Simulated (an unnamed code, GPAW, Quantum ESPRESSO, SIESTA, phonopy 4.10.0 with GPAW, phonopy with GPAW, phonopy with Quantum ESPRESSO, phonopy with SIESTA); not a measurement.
# Li3SCl (Pm-3m): modes at Γ in several programs, part 3 of 3

Is this structure of Li3SCl (Pm-3m) stable at the zone centre, and do the programs agree?

Quantum ESPRESSO 7.5; DFT PBE, scalar-relativistic, plane waves, PseudoDojo norm-conserving pseudopotentials (first level; the others are named where they enter).

So far, highest optical zone-centre mode (no LO-TO term) (cm⁻¹): step 5 (force constants by phonopy, Quantum ESPRESSO PBE (own cell)) 561; step 8 (from forces to phonons, SIESTA PBE DZP (own cell)) 594.

The structure was built from a prototype and need not be the compound's stable phase.

**11. From forces to phonons, GPAW PBE dzp**

Level of this step: DFT PBE, scalar-relativistic, numerical atomic orbitals (dzp), GPAW PAW setups (phonopy 4.10.0 with GPAW).

phonons.py reads:

```python
import numpy as np
import phonopy

ph = phonopy.load('phonopy_disp.yaml', produce_fc=False, is_nac=False)
f = np.load('forces.npy')
ph.forces = f - f.mean(axis=1, keepdims=True)
ph.produce_force_constants()
ph.symmetrize_force_constants()
ph.run_qpoints([[0, 0, 0]])
print('THz', np.round(ph.qpoints.frequencies[0], 3))
ph.set_irreps([0, 0, 0], degeneracy_tolerance=0.05)
ph.show_irreps()
```

On the command line:

```
> python phonons.py
```

What it wrote:

```text
THz [-7.107 -7.107 -7.107 -4.297 -4.297 -4.297 -0.    -0.     0.     5.735
  5.735  5.735 18.542 18.542 18.542]

-------------------------------
  Irreducible representations
-------------------------------
q-point: [0. 0. 0.]
Point group: m-3m
Point group at q-point: m-3m

Original rotation matrices:

     1         2         3         4         5         6
 --------  --------  --------  --------  --------  --------
  1  0  0  -1  0  0   0 -1  0   0  1  0  -1  0  0   1  0  0
  0  1  0   0 -1  0   1  0  0  -1  0  0   0 -1  0   0  1  0
  0  0  1   0  0 -1   0  0  1   0  0 -1   0  0  1   0  0 -1

     7         8         9        10        11        12
 --------  --------  --------  --------  --------  --------
[...]
13        14        15        16        17        18
 --------  --------  --------  --------  --------  --------
[...]
37        38        39        40        41        42
[...]
43        44        45        46        47        48
[...]
Transformation matrix:

 1.000  0.000  0.000
 0.000  1.000  0.000
[...]
C2        sgd       C3        S6        C4        S4
[...]
C3        S6        C2        sgd       C3        S6
[...]
C4        S4        C3        S6        C4        S4
[...]
C3        S6        C2        sgd       C3        S6
 --------  --------  --------  --------  --------  --------
[...]
C2        sgd       C3        S6        C4        S4
 --------  --------  --------  --------  --------  --------
[...]
0  0 -1   0  0  1   0  0 -1   0  0  1   0  0 -1   0  0  1
  0 -1  0   0  1  0  -1  0  0   1  0  0   0  1  0   0 -1  0

Character table:

  1 (  -7.107): T1u
    ( 3,   0.0) ( 3, 180.0) ( 1,   0.0) ( 1, 180.0) ( 1, 180.0) ( 1,   0.0)
    ( 1,   0.0) ( 1, 180.0) ( 1, 180.0) ( 1,   0.0) ( 1, 180.0) ( 1,   0.0)
    ( 1, 180.0) ( 1,   0.0) ( 1, 180.0) ( 1,   0.0) ( 0,   0.0) ( 0,   0.0)
[...]
4 (  -4.297): T2u
[...]
7 (  -0.000): T1u
[...]
10 (   5.735): T1u
[...]
13 (  18.542): T1u
[...]
( 0,   0.0) ( 0,   0.0) ( 1, 180.0) ( 1,   0.0) ( 0,   0.0) ( 0,   0.0)
    ( 1, 180.0) ( 1,   0.0) ( 0,   0.0) ( 0,   0.0) ( 1,   0.0) ( 1, 180.0)
```

Numbers from this step:

* highest optical zone-centre mode (no LO-TO term): 618.5 cm⁻¹
* lowest optical zone-centre mode: -237.1 cm⁻¹

No LO-TO term; unit eigenvectors of the mass-weighted matrix. Modes at Γ, with each element's share of the kinetic energy (negative means imaginary):

```
mode  frequency (cm⁻¹)  symmetry  Cl %  S %  Li %
   1            -237.1       T1u    44    3    53
   2            -237.1       T1u    44    3    53
   3            -237.1       T1u    44    3    53
   4            -143.3       T2u     0    0   100
   5            -143.3       T2u     0    0   100
   6            -143.3       T2u     0    0   100
   7               0.0       T1u    40   36    24
   8               0.0       T1u    40   36    24
   9               0.0       T1u    40   36    24
  10             191.3       T1u    16   42    42
  11             191.3       T1u    16   42    42
  12             191.3       T1u    16   42    42
  13             618.5       T1u     0   19    81
  14             618.5       T1u     0   19    81
  15             618.5       T1u     0   19    81
```

Displacements in mode 3 (-237.1 cm⁻¹), the largest set to 1:
```
Cl1  0.01  0.48  0.58
S2   0.00 -0.13 -0.16
Li3 -0.01 -0.82 -0.24
Li4 -0.01 -0.20 -1.00
Li5  0.00 -0.82 -1.00
```

Displacements in mode 11 (191.3 cm⁻¹), the largest set to 1:
```
Cl1  0.06 -0.25 -0.43
S2  -0.10  0.43  0.75
Li3  0.13 -0.58  0.76
Li4  0.13  0.44 -1.00
Li5 -0.10 -0.58 -1.00
```

The highest optical mode goes from 561 cm⁻¹ in the first level to 619 cm⁻¹ in the same cell.

**12. Side by side: Quantum ESPRESSO PBE PseudoDojo 66 (own cell) and GPAW PBE dzp**

Numbers from this step:

```
root-mean-square difference : 55.15 cm⁻¹
largest difference          : 89.81 cm⁻¹
```

Optical modes, paired by symmetry label. Frequencies side by side, by row:

```
q (reciprocal lattice)  mode  Quantum ESPRESSO PBE PseudoDojo 66 (own cell) (cm⁻¹)  GPAW PBE dzp (cm⁻¹)
                 0 0 0     1                                                -147.3               -237.1
                 0 0 0     2                                                -147.3               -237.1
                 0 0 0     3                                                -147.3               -237.1
                 0 0 0     4                                                -122.6               -143.3
                 0 0 0     5                                                -122.6               -143.3
                 0 0 0     6                                                -122.6               -143.3
                 0 0 0    10                                                 173.3                191.3
                 0 0 0    11                                                 173.3                191.3
                 0 0 0    12                                                 173.3                191.3
                 0 0 0    13                                                 560.7                618.5
                 0 0 0    14                                                 560.7                618.5
                 0 0 0    15                                                 560.7                618.5
```

The largest difference on the solved modes is 89.8 cm⁻¹, 16 % of the first level's highest frequency, on a mode that goes from 147i to 237i cm⁻¹.

**13. All levels side by side**

Results are set side by side.

Optical modes at the zone centre, no LO-TO term. Levels:

```
                                        level  volume (Å³/atom)  highest (cm⁻¹)  median (cm⁻¹)  lowest optical (cm⁻¹)  imaginary modes
Quantum ESPRESSO PBE PseudoDojo 66 (own cell)             19.37           560.7           25.3                 -147.3                6
                    SIESTA PBE DZP (own cell)              19.4           594.3           24.2                 -131.8                6
                                 GPAW PBE dzp             19.37           618.5             24                 -237.1                6
```

The highest mode spans 560.7 to 618.5 cm⁻¹ over the rows.

**14. Summary of results**

| Item | Value |
| --- | --- |
| space group after relaxation | Pm-3m |
| highest and lowest optical mode, Quantum ESPRESSO PBE PseudoDojo 66 (own cell) | 561 and -147 cm⁻¹ |
| highest and lowest optical mode, SIESTA PBE DZP (own cell) | 594 and -132 cm⁻¹ |
| highest and lowest optical mode, GPAW PBE dzp | 618 and -237 cm⁻¹ |
| highest optical zone-centre mode (no LO-TO term) (first level) | 560.7 cm⁻¹ |

With Quantum ESPRESSO PBE the optical modes of Li3SCl at the zone centre run from 147i to 561 cm⁻¹, so the structure is a saddle point at this level. Without the LO-TO term the highest polar mode is the transverse one. In the first level's cell, GPAW PBE dzp misses Quantum ESPRESSO PBE PseudoDojo 66 by 9.8 % of its highest frequency (root mean square). Each in its own relaxed cell, SIESTA PBE DZP misses Quantum ESPRESSO PBE PseudoDojo 66 by 3.3 % of its highest frequency (root mean square). SIESTA PBE DZP (own cell) and GPAW PBE dzp stand 10.0 % apart by the same measure. Imaginary modes count as negative numbers here; near zero a small change of the force constants moves a frequency far, so these shares overstate differences in soft modes and another measure could rank the levels otherwise. The forces of GPAW PBE dzp don't sum to zero, a ripple of the grid, which takes part in the differences above. Every level has imaginary modes at the zone centre, so this structure is a saddle point. No LO-TO term was added to the displaced-cell results, so polar modes near Γ lack their splitting. These are harmonic frequencies at zero temperature: anharmonic shifts and linewidths and thermal expansion are left out. The structure is a hypothetical one, built on a prototype.

Measured cost of this study's runs, whether or not they are used above (PBE, Li3SCl, 5 atoms, k-mesh 4×4×4), on shared hosts:

| program | run | cutoff | basis | supercell | hardware | wall time |
| --- | --- | --- | --- | --- | --- | --- |
| unnamed code | SCF | 420 eV | – | – | 2 threads of AMD EPYC 7B13 (Zen 3) | 2 s |

[Host names and launcher messages were left out of these logs when they were recorded.]

[Logs are printed without paths, hosts, clocks, repeated set-up lines and the standing remarks that a program may print on its own settings, such as how far it seeks lower states.]

[Hosts, paths, dates, database ids (printed as entryN), source tags and the programs' standing remarks are cut or masked in the printed files.]
